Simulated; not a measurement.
**Is Zr3SbC antiperovskite a stable metal?**

The plan: relax Zr3SbC antiperovskite, check its phonons, and, if the lattice is stable, compute its Eliashberg function and ρ(T).

Method: DFT PBE, scalar-relativistic, plane waves, PAW; PAW set soft_1.

The structure was built from a prototype and need not be the compound's stable phase.

## Step 1: The structure

The structure is cubic, space group Pm-3m (No. 221). Conventional cell: a = 4.702 Å, b = 4.702 Å, c = 4.702 Å, α = 90.00°, β = 90.00°, γ = 90.00°. Nearest to Sb lie 12 Zr at 3.32 Å. Zr has 2 C at 2.35 Å and 8 Zr at 3.32 Å and 4 Sb at 3.32 Å nearest. Nearest to C lie 6 Zr at 2.35 Å. Farther neighbours are not listed.

As a file:

```cif
data_structure
_symmetry_space_group_name_H-M 'P 1'
_symmetry_Int_Tables_number 1
_cell_length_a 4.7017
_cell_length_b 4.7017
_cell_length_c 4.7017
_cell_angle_alpha 90.000
_cell_angle_beta 90.000
_cell_angle_gamma 90.000
_cell_volume 103.93
loop_
_atom_site_label
_atom_site_type_symbol
_atom_site_fract_x
_atom_site_fract_y
_atom_site_fract_z
_atom_site_occupancy
Sb1 Sb 0.00000 0.00000 0.00000 1
Zr2 Zr 0.50000 0.50000 0.00000 1
Zr3 Zr 0.50000 0.00000 0.50000 1
Zr4 Zr 0.00000 0.50000 0.50000 1
C5 C 0.50000 0.50000 0.50000 1
```

## Step 2: Rough relaxation

Large forces or a large pressure at the start call for a first relaxation with loose thresholds.

Input file input.yaml:

```yaml
crystal:
  lattice:
    - [4.70168, 0.0, 0.0]
    - [0.0, 4.70168, 0.0]
    - [0.0, 0.0, 4.70168]
  atoms:
    - { symbol: Sb, position: [0.0, 0.0, 0.0] }
    - { symbol: Zr, position: [0.5, 0.5, 0.0] }
    - { symbol: Zr, position: [0.5, 0.0, 0.5] }
    - { symbol: Zr, position: [0.0, 0.5, 0.5] }
    - { symbol: C, position: [0.5, 0.5, 0.5] }
kpoints:
  mp_grid: { grid: [4, 4, 4] }
hamiltonian:
  xc: pbe
  pseudopotentials: { kind: paw, paw: { folder: soft_1 } }
scf:
  occupations: { method: gaussian, width: 0.1 }
output:
  forces: true
  stress: true
  eigenvalues: true
relax:
  adjacent_minimum: "off"
  f_tol: 0.05
  max_steps: 80
  cell: { stress_tol: 0.5 }
```

Command:

```bash
> dft run input.yaml --threads 8 --pin off --max-ram 20480MiB --backend cpu --events-out ev --progress --plain --runs-dir out
```

Numbers of over 12 decimals in the logs are rounded to 6 here.

What it wrote:

```text
The last accepted step is kept in <dir> (removed where the run ends without a failure and the disk answers)
Engine: dft, aarch64-unknown-linux-gnu
Pseudopotentials: kind: paw
Pseudopotential: Sb, paw, valence charge 15, recommended cutoff 420 eV (normal), soft_1/Sb.paw
Pseudopotential: Zr, paw, valence charge 12, recommended cutoff 420 eV (normal), soft_1/Zr.paw
Pseudopotential: C, paw, valence charge 4, recommended cutoff 420 eV (normal), soft_1/C.paw
Functional definition: PBE
  parameter kappa = 0.804
  parameter beta = 0.066725
  exchange = pbe_x(kappa = kappa, mu = beta*pi^2/3)
  correlation = pbe_c(beta = beta)
Crystal: 5 atoms, lattice volume = 103.934 Å³
Basis set: ecut = 420 eV, 2007 PW (Γ), exchange–correlation on 64×64×64 points (8 copies of the dense FFT grid, shifted against one another)
Bands: 33, of which v1, the nominal top of the filled ones, is band 28 counted from 1 (27 counted from 0)
Symmetry: 48 space group operations
Space group: Pm-3m (ITA 221), of the structure as read, at distance tolerance 4.7e-5 Å
k-points: 10 of 64
Non-local potential: Sb, projectors of the file, l = 0: 2, l = 1: 2, l = 2: 2, l = 3: 1
Non-local potential: Zr, projectors of the file, l = 0: 3, l = 1: 2, l = 2: 2, l = 3: 1
Non-local potential: C, projectors of the file, l = 0: 2, l = 1: 2, l = 2: 1
PAW form: soft (Blöchl's): semilocal exchange-correlation on the pseudo side does not see the compensation charge
PAW one-centre angular grid: Sb, 590 points (default); XC on 64 Gauss nodes
PAW one-centre angular grid: Zr, 590 points (default); XC on 64 Gauss nodes
PAW one-centre angular grid: C, 110 points (default); XC on 64 Gauss nodes
Initial density: superposition of atomic densities (chi_scale 0.1, normalization cell, long waves kept (reshape's long-wave potential 0.00 eV rms))
Initial wavefunctions: pseudopotential atomic-orbital guess
Functional: x = pbe(κ = 0.804, μ = 0.219515), c = pbe(β = 0.066725)
SCF iter   1: F=—  HF=-19292.816604 eV  |F-HF|=—  |Δ(HF+E_count)|=         —  Δρ=6.38e-2  dr2=1.43e1  ethr=3.10e-3  ⟨swp⟩=5.3  Hψ=1306  notcnv=0
preconditioner: auto → Kerker (q_TF=auto, 2.454 Å⁻¹)  [metal: Δε(μ)=0.046 eV  Ē_g=5.483 eV  σ=0.100 eV  W_gap=0.26  n_scr=26 (ndim 8)  ℏωp=16.7 eV  f_vac=0.000  D(μ)=8.00/eV (n_scr^D=80)]
SCF iter   2: F=—  HF=-19290.216344 eV  |F-HF|=—  |Δ(HF+E_count)|=    2.60e0  Δρ=3.02e-2  dr2=3.63e0  ethr=3.10e-3  ⟨swp⟩=2.7  Hψ=628  notcnv=0  defer=2
SCF iter   3: F=—  HF=-19289.351773 eV  |F-HF|=—  |Δ(HF+E_count)|=   8.65e-1  Δρ=1.23e-2  dr2=3.44e-1  ethr=3.10e-3  ⟨swp⟩=2.6  Hψ=549  notcnv=0  defer=2
SCF iter   4: F=—  HF=-19289.266262 eV  |F-HF|=—  |Δ(HF+E_count)|=   8.55e-2  Δρ=1.97e-3  dr2=4.73e-3  ethr=6.26e-4  ⟨swp⟩=2.3  Hψ=487  notcnv=0  defer=2
SCF iter   5: F=—  HF=-19289.267074 eV  |F-HF|=—  |Δ(HF+E_count)|=   8.12e-4  Δρ=7.19e-4  dr2=3.94e-4  ethr=8.60e-6  ⟨swp⟩=3.2  Hψ=680  notcnv=0  defer=1
SCF iter   6: F=—  HF=-19289.267042 eV  |F-HF|=—  |Δ(HF+E_count)|=   3.20e-5  Δρ=1.73e-4  dr2=3.78e-5  ethr=7.17e-7  ⟨swp⟩=2.0  Hψ=551  notcnv=0  defer=1
SCF iter   7: F=—  HF=-19289.267087 eV  |F-HF|=—  |Δ(HF+E_count)|=   4.53e-5  Δρ=3.95e-5  dr2=4.55e-6  ethr=6.88e-8  ⟨swp⟩=2.0  Hψ=568  notcnv=0  defer=1
SCF iter   8: F=-19289.267086 eV  HF=-19289.267086 eV  |F-HF|=2.24e-8  |Δ(HF+E_count)|=   9.34e-7  Δρ=8.16e-6  dr2=7.28e-8  ethr=1.82e-10  ⟨swp⟩=5.8  Hψ=1697  notcnv=0
SCF 1 converged in 8 iterations: F = -19289.267086 eV  dr2 = 7.28e-8
  greatest PAW one-centre occupation: 0.996 electrons in one spin orbital (limit 2), on the Zr atom at site 3 (counted from 0), in its partial waves of l = 0
relax step   1: F+E_penalty+E_count = -19289.26708637 eV  Δ(F+E_penalty+E_count) = +0.000e0 eV  max|allowed force component| = 2.645e-29 eV/Å  Δτ_max = 0.0000 Å  P = -9.791 GPa  Ω = 103.934 Å³  (8 SCF iters, dr2 threshold 1.00e-7 eV, accepted)
Crystal: 5 atoms, lattice volume = 89.463 Å³
Basis set: ecut = 420 eV, 1743 PW (Γ), exchange–correlation on 64×64×64 points (8 copies of the dense FFT grid, shifted against one another)
Initial density: handed on by an earlier stage of this run
Initial wavefunctions: those handed on with the density
iter 1 solved again at ethr=1.80e-3 eV; its pass at ethr=3.10e-3 eV (dr2=9.91e-1 eV) is discarded
SCF iter   1: F=—  HF=-19289.615630 eV  |F-HF|=—  |Δ(HF+E_count)|=         —  Δρ=2.07e-2  dr2=1.02e0  ethr=1.80e-3  ⟨swp⟩=1.0  Hψ=1761  notcnv=0
preconditioner: auto → Kerker (q_TF=auto, 2.516 Å⁻¹)  [metal: Δε(μ)=0.012 eV  Ē_g=5.746 eV  σ=0.100 eV  W_gap=0.07  n_scr=26 (ndim 8)  ℏωp=18.0 eV  f_vac=0.000  D(μ)=13.71/eV (n_scr^D=250)]
SCF iter   2: F=—  HF=-19289.464757 eV  |F-HF|=—  |Δ(HF+E_count)|=   1.51e-1  Δρ=9.42e-3  dr2=2.79e-1  ethr=1.80e-3  ⟨swp⟩=2.1  Hψ=386  notcnv=0
SCF iter   3: F=—  HF=-19289.402202 eV  |F-HF|=—  |Δ(HF+E_count)|=   6.26e-2  Δρ=2.06e-3  dr2=1.42e-2  ethr=5.07e-4  ⟨swp⟩=2.1  Hψ=521  notcnv=0
SCF iter   4: F=—  HF=-19289.398467 eV  |F-HF|=—  |Δ(HF+E_count)|=   3.73e-3  Δρ=4.33e-4  dr2=1.21e-4  ethr=2.59e-5  ⟨swp⟩=2.0  Hψ=439  notcnv=0
SCF iter   5: F=—  HF=-19289.398398 eV  |F-HF|=—  |Δ(HF+E_count)|=   6.89e-5  Δρ=1.11e-4  dr2=6.51e-6  ethr=2.21e-7  ⟨swp⟩=2.0  Hψ=603  notcnv=0
SCF iter   6: F=—  HF=-19289.398399 eV  |F-HF|=—  |Δ(HF+E_count)|=   2.91e-7  Δρ=2.49e-5  dr2=6.56e-7  ethr=9.09e-10  ⟨swp⟩=7.8  Hψ=1559  notcnv=0
SCF iter   7: F=-19289.398399 eV  HF=-19289.398399 eV  |F-HF|=1.95e-8  |Δ(HF+E_count)|=   1.72e-7  Δρ=5.40e-6  dr2=3.22e-8  ethr=9.09e-10  ⟨swp⟩=4.2  Hψ=1093  notcnv=0
the search or the solves at the SCF's close seem to have found levels that the self-consistency loop had missed (the run counts 1). By its estimate they hold under 1e-12 electrons; where the run keeps them, the occupations were computed again with them
SCF 2 converged in 7 iterations: F = -19289.398399 eV  dr2 = 3.22e-8
  greatest PAW one-centre occupation: 0.997 electrons in one spin orbital (limit 2), on the Zr atom at site 2 (counted from 0), in its partial waves of l = 0
relax step   2: F+E_penalty+E_count = -19289.39839860 eV  Δ(F+E_penalty+E_count) = -1.313e-1 eV  max|allowed force component| = 1.121e-29 eV/Å  Δτ_max = 0.0000 Å  P = +9.439 GPa  Ω = 89.463 Å³  energy of the carried Pulay correction = +3.176e-3 eV  (7 SCF iters, dr2 threshold 5.00e-7 eV, accepted)
Crystal: 5 atoms, lattice volume = 96.026 Å³
Basis set: ecut = 420 eV, 1863 PW (Γ), exchange–correlation on 64×64×64 points (8 copies of the dense FFT grid, shifted against one another)
iter 1 solved again at ethr=4.85e-4 eV; its pass at ethr=3.10e-3 eV (dr2=2.67e-1 eV) is discarded
SCF iter   1: F=—  HF=-19289.614478 eV  |F-HF|=—  |Δ(HF+E_count)|=         —  Δρ=1.02e-2  dr2=2.70e-1  ethr=4.85e-4  ⟨swp⟩=1.0  Hψ=1867  notcnv=0
preconditioner: auto → Kerker (q_TF=auto, 2.486 Å⁻¹)  [metal: Δε(μ)=0.010 eV  Ē_g=5.400 eV  σ=0.100 eV  W_gap=0.06  n_scr=26 (ndim 8)  ℏωp=17.4 eV  f_vac=0.000  D(μ)=10.82/eV (n_scr^D=146)]
SCF iter   2: F=—  HF=-19289.572215 eV  |F-HF|=—  |Δ(HF+E_count)|=   4.23e-2  Δρ=4.62e-3  dr2=7.51e-2  ethr=4.85e-4  ⟨swp⟩=2.0  Hψ=381  notcnv=0
SCF iter   3: F=—  HF=-19289.555034 eV  |F-HF|=—  |Δ(HF+E_count)|=   1.72e-2  Δρ=1.05e-3  dr2=3.40e-3  ethr=1.37e-4  ⟨swp⟩=2.0  Hψ=418  notcnv=0
SCF iter   4: F=—  HF=-19289.554173 eV  |F-HF|=—  |Δ(HF+E_count)|=   8.61e-4  Δρ=2.05e-4  dr2=3.20e-5  ethr=6.18e-6  ⟨swp⟩=2.0  Hψ=481  notcnv=0
SCF iter   5: F=—  HF=-19289.554141 eV  |F-HF|=—  |Δ(HF+E_count)|=   3.18e-5  Δρ=4.86e-5  dr2=1.96e-6  ethr=5.83e-8  ⟨swp⟩=2.1  Hψ=600  notcnv=0
SCF iter   6: F=-19289.554141 eV  HF=-19289.554141 eV  |F-HF|=6.92e-8  |Δ(HF+E_count)|=   9.23e-8  Δρ=9.58e-6  dr2=1.01e-7  ethr=9.09e-10  ⟨swp⟩=6.2  Hψ=1483  notcnv=0
the search or the solves at the SCF's close seem to have found levels that the self-consistency loop had missed (the run counts 1). By its estimate they hold under 1e-12 electrons; where the run keeps them, the occupations were computed again with them
SCF 3 converged in 6 iterations: F = -19289.554141 eV  dr2 = 1.01e-7
  greatest PAW one-centre occupation: 0.997 electrons in one spin orbital (limit 2), on the Zr atom at site 3 (counted from 0), in its partial waves of l = 0
relax step   3: F+E_penalty+E_count = -19289.55414108 eV  Δ(F+E_penalty+E_count) = -1.557e-1 eV  max|allowed force component| = 1.361e-29 eV/Å  Δτ_max = 0.0000 Å  P = -1.145 GPa  Ω = 96.026 Å³  energy of the carried Pulay correction = +1.679e-3 eV  (6 SCF iters, dr2 threshold 5.00e-7 eV, accepted)
[...]
relax step   4: F+E_penalty+E_count = -19289.55727607 eV  Δ(F+E_penalty+E_count) = -3.135e-3 eV  max|allowed force component| = 7.925e-29 eV/Å  Δτ_max = 0.0000 Å  P = -0.107 GPa  Ω = 95.270 Å³  energy of the carried Pulay correction = +1.846e-3 eV  (6 SCF iters, dr2 threshold 5.00e-7 eV, accepted)
Initial wavefunctions: pseudopotential atomic-orbital guess (no wavefunctions were taken with the density)
iter 1 solved again at ethr=5.96e-8 eV; its pass at ethr=3.10e-3 eV (dr2=3.28e-5 eV) is discarded
SCF iter   1: F=—  HF=-19289.555932 eV  |F-HF|=—  |Δ(HF+E_count)|=         —  Δρ=8.69e-5  dr2=9.74e-7  ethr=5.96e-8  ⟨swp⟩=3.2  Hψ=2324  notcnv=0
preconditioner: auto → Kerker (q_TF=auto, 2.490 Å⁻¹)  [metal: Δε(μ)=0.012 eV  Ē_g=5.458 eV  σ=0.100 eV  W_gap=0.07  n_scr=26 (ndim 8)  ℏωp=17.4 eV  f_vac=0.000  D(μ)=11.08/eV (n_scr^D=170)]
SCF iter   2: F=—  HF=-19289.555897 eV  |F-HF|=—  |Δ(HF+E_count)|=   3.51e-5  Δρ=4.64e-5  dr2=2.42e-7  ethr=1.77e-9  ⟨swp⟩=2.0  Hψ=572  notcnv=0
SCF iter   3: F=—  HF=-19289.555898 eV  |F-HF|=—  |Δ(HF+E_count)|=   8.67e-7  Δρ=5.93e-6  dr2=9.56e-9  ethr=4.41e-10  ⟨swp⟩=2.7  Hψ=597  notcnv=0
iter 4 did not close the SCF: its close was put off for the readings that it lacked (scf_convergence_deferred on its scf_iter line)
SCF iter   4: F=-19289.555898 eV  HF=-19289.555898 eV  |F-HF|=9.46e-11  |Δ(HF+E_count)|=   1.07e-8  Δρ=5.68e-7  dr2=2.16e-10  ethr=1.74e-11  ⟨swp⟩=2.0  Hψ=422  notcnv=0
iter 5 did not close the SCF: its close was put off for the readings that it lacked (scf_convergence_deferred on its scf_iter line)
SCF iter   5: F=-19289.555898 eV  HF=-19289.555898 eV  |F-HF|=0.00e0  |Δ(HF+E_count)|=  3.64e-12  Δρ=1.88e-7  dr2=2.19e-11  ethr=1.00e-12  ⟨swp⟩=2.3  Hψ=587  notcnv=0
SCF iter   6: F=-19289.555898 eV  HF=-19289.555898 eV  |F-HF|=7.28e-12  |Δ(HF+E_count)|=  7.28e-12  Δρ=3.97e-8  dr2=1.49e-12  ethr=1.00e-12  ⟨swp⟩=2.0  Hψ=937  notcnv=0
SCF 5 converged in 6 iterations: F = -19289.555898 eV  dr2 = 1.49e-12
relax step   5: F+E_penalty+E_count = -19289.55589819 eV  Δ(F+E_penalty+E_count) = +1.378e-3 eV  max|allowed force component| = 3.029e-29 eV/Å  Δτ_max = 0.0000 Å  P = -0.123 GPa  Ω = 95.270 Å³  stress off target by 1.23e-1 GPa  SCF on the basis re-selected at this cell (its energy is not comparable with the rows above)  (6 SCF iters)
basis re-selected at this cell: Δ(F+E_penalty+E_count) = +1.378e-3 eV, ΔP = -0.016 GPa vs the last step (what re-selecting the basis moved, of the pressure what is left beyond the Pulay correction that the steps carried, after the strain that the cell walked since its last selection, with what the two solves' SCF thresholds leave and, on support functions, any second-order correction that the steps lacked; it is no m [...]
SCF converged after 6 iterations
Free energy (F): -19289.555898 eV
Harris-Foulkes:  -19289.555898 eV  (|F-HF|=7.28e-12)
Internal energy: -19289.500480 eV  (E = F + TS)
E sigma→0 (E₀):  -19289.528189 eV
Entropy (-TS):   -0.055418 eV (-11.084 meV/atom)
Fermi energy:    15.031401 eV
--- Per-component energies (eV) ---
  E_band       = -343.543431
  E_kinetic    = 1203.617319
  E_local      = -3149.499471  (includes V_loc(G=0)·N_el)
  E_nonlocal   = 639.464165
  E_hartree    = 1158.575730
  E_xc         = -611.882574
  E_vxc        = -700.206891  (∫ρ·V_xc dr)
  E_paw        = -13539.197172  (= ΣΔE_a)
  E_vpaw       = -654.070056  (= ΣTr[D̂ρ^β])
  E_aug_tail   = 0.000077  (compensation charges beyond the density's cutoff)
  E_ewald      = -4990.578554
  E_smearing   = -0.055418  (= −TS)
  E_closure    = 0.000000  (closes the sum)
  Σ components = -19289.555898   (vs F -19289.555898, Δ=0.00e0)
--- Forces (eV/Å), atoms counted from 1 ---
  atom   1  Sb    -0.00000000     0.00000000     0.00000000
  atom   2  Zr    -0.00000000    -0.00000000     0.00000000
  atom   3  Zr    -0.00000000    -0.00000000    -0.00000000
  atom   4  Zr     0.00000000     0.00000000    -0.00000000
  atom   5  C      0.00000000     0.00000000     0.00000000
  max |Σ_I F_I| component: 3.31e-29 eV/Å
--- Stress (GPa, compression-positive) ---
       -0.122898      -0.000000      -0.000000
       -0.000000      -0.122898       0.000000
       -0.000000       0.000000      -0.122898
  P = ⅓ Tr σ = -0.1229 GPa (-1.229 kbar)
--- Band table (eV; the first three rows and the last of 10) ---
  k-point 0: bands = [... 24 lower, 12.8619, 12.8619, 12.8619, 14.4206, 14.4206, 14.4206, 15.9687, 16.4944, ... 1 higher]
  k-point 1: bands = [... 24 lower, 12.6615, 13.0272, 13.0770, 13.9858, 15.3556, 15.3556, 15.9595, 16.9360, ... 1 higher]
  k-point 2: bands = [... 24 lower, 12.5055, 13.3709, 13.9311, 15.1255, 15.3873, 16.0335, 16.2282, 16.2282, ... 1 higher]
  k-point 9: bands = [... 24 lower, 11.5870, 14.5888, 14.5888, 14.5888, 15.1926, 15.1926, 15.1926, 16.5326, ... 1 higher]
--- Relaxed structure (4 steps of the walk, 4 accepted, 1 SCFs on fresh bases) ---
  F+E_penalty+E_count = -19289.55589819 eV   max|allowed force component| = 3.029e-29 eV/Å   (the final SCF, on the basis selected at the relaxed cell)
  cell:  # Å, volume = 95.2701 Å³
    - [4.567223, 0, 0]
    - [0, 4.567223, 0]
    - [0, 0, 4.567223]
  atoms:
    - { symbol: Sb, position: [0, 0, 0] }
    - { symbol: Zr, position: [0.500000, 0.500000, 0] }
    - { symbol: Zr, position: [0.500000, 0, 0.500000] }
    - { symbol: Zr, position: [0, 0.500000, 0.500000] }
    - { symbol: C, position: [0.500000, 0.500000, 0.500000] }
```

Elapsed: 4.7 s, on 8 threads of Arm Neoverse N1, shared host; peak memory 0.47 GiB.

Relaxation path:

```
step  energy less that of the first step (eV)  largest force component (eV/Å)  pressure (GPa)  volume (Å³)
   1                                   0.0000                          0.0000           -9.79       103.93
   2                                  -0.1313                          0.0000            9.44        89.46
   3                                  -0.2871                          0.0000           -1.14        96.03
   4                                  -0.2902                          0.0000           -0.11        95.27
  5*                                  -0.2888                          0.0000           -0.12        95.27
```

Relaxation steps marked * repeat the geometry before them on a plane-wave basis chosen anew for their cell, so energy and pressure can jump there.

Forces are held to the 48 operations that the run works with; a distortion that breaks them can't arise in this run.

```
conventional cell, symmetrised  before  after  change
                         a (Å)   4.702  4.567  -2.9 %
                         b (Å)   4.702  4.567  -2.9 %
                         c (Å)   4.702  4.567  -2.9 %
              volume (Å³/atom)   20.79  19.05  -8.3 %
```

Final coordinates:

```cif
data_structure
_symmetry_space_group_name_H-M 'P 1'
_symmetry_Int_Tables_number 1
_cell_length_a 4.5672
_cell_length_b 4.5672
_cell_length_c 4.5672
_cell_angle_alpha 90.000
_cell_angle_beta 90.000
_cell_angle_gamma 90.000
_cell_volume 95.27
loop_
_atom_site_label
_atom_site_type_symbol
_atom_site_fract_x
_atom_site_fract_y
_atom_site_fract_z
_atom_site_occupancy
Sb1 Sb 0.00000 0.00000 0.00000 1
Zr2 Zr 0.50000 0.50000 0.00000 1
Zr3 Zr 0.50000 0.00000 0.50000 1
Zr4 Zr 0.00000 0.50000 0.50000 1
C5 C 0.50000 0.50000 0.50000 1
```

This step gave:

```yaml
pressure: -0.1229 GPa
volume_per_atom: 19.05 Å³/atom
metallic_on_mesh: yes
gap_on_the_k_mesh: 0 eV
```

The largest force is now zero by symmetry and the largest stress component 0.12 GPa.

## Step 3: Relaxing cell and atoms

The structure is brought to rest under this functional.

input.yaml, the sections that differ from step 2:

```yaml
crystal:
  lattice:
    - [4.5672225232, 0.0, 0.0]
    - [0.0, 4.5672225232, 0.0]
    - [0.0, 0.0, 4.5672225232]
  atoms:
    - { symbol: Sb, position: [0.0, 0.0, 0.0] }
    - { symbol: Zr, position: [0.5, 0.5, 0.0] }
    - { symbol: Zr, position: [0.5, 0.0, 0.5] }
    - { symbol: Zr, position: [0.0, 0.5, 0.5] }
    - { symbol: C, position: [0.5, 0.5, 0.5] }
kpoints:
  mp_grid: { grid: [6, 6, 6] }
relax:
  adjacent_minimum: "off"
  f_tol: 0.005
  max_steps: 80
  cell: { stress_tol: 0.05 }
# hamiltonian, scf, output: as in step 2
```

What it wrote:

```text
[the first part of the log is left out]
  E_ewald      = -4989.840207
  E_smearing   = -0.038536  (= −TS)
  E_closure    = 0.000000  (closes the sum)
  Σ components = -19289.595158   (vs F -19289.595158, Δ=0.00e0)
[...]
--- Stress (GPa, compression-positive) ---
        0.000090      -0.000000       0.000000
       -0.000000       0.000090       0.000000
        0.000000       0.000000       0.000090
  P = ⅓ Tr σ = 0.0001 GPa (0.001 kbar)
--- Band table (eV; the first three rows and the last of 20) ---
[...]
--- Relaxed structure (3 steps of the walk, 2 accepted, 1 SCFs on fresh bases) ---
[...]
cell:  # Å, volume = 95.3124 Å³
    - [4.567898, 0, 0.0]
    - [0, 4.567898, 0]
    - [0.0, 0, 4.567898]
  atoms:
    - { symbol: Sb, position: [0, 0, 0] }
    - { symbol: Zr, position: [0.5, 0.5, 0] }
    - { symbol: Zr, position: [0.5, 0, 0.5] }
    - { symbol: Zr, position: [0, 0.5, 0.5] }
    - { symbol: C, position: [0.5, 0.5, 0.5] }
```

The job ended after 5 s (8 threads; peak memory 0.51 GiB; 32 s of CPU time).

Little changed from the start: no atom moved by 0.005 Å and no cell edge by 0.1 %.

This step gave:

* pressure: 9.01e-5 GPa
* volume per atom: 19.06 Å³/atom

The largest force is now zero by symmetry and the largest stress component 9.0e-5 GPa, small enough for phonons.

(Part 1 of 3 ends here.)

[Logs are printed without paths, hosts, clocks, repeated set-up lines and the standing remarks that a program may print on its own settings, such as how far it seeks lower states.]

[Hosts, paths, dates, database ids (printed as entryN), source tags and the programs' standing remarks are cut or masked in the printed files.]
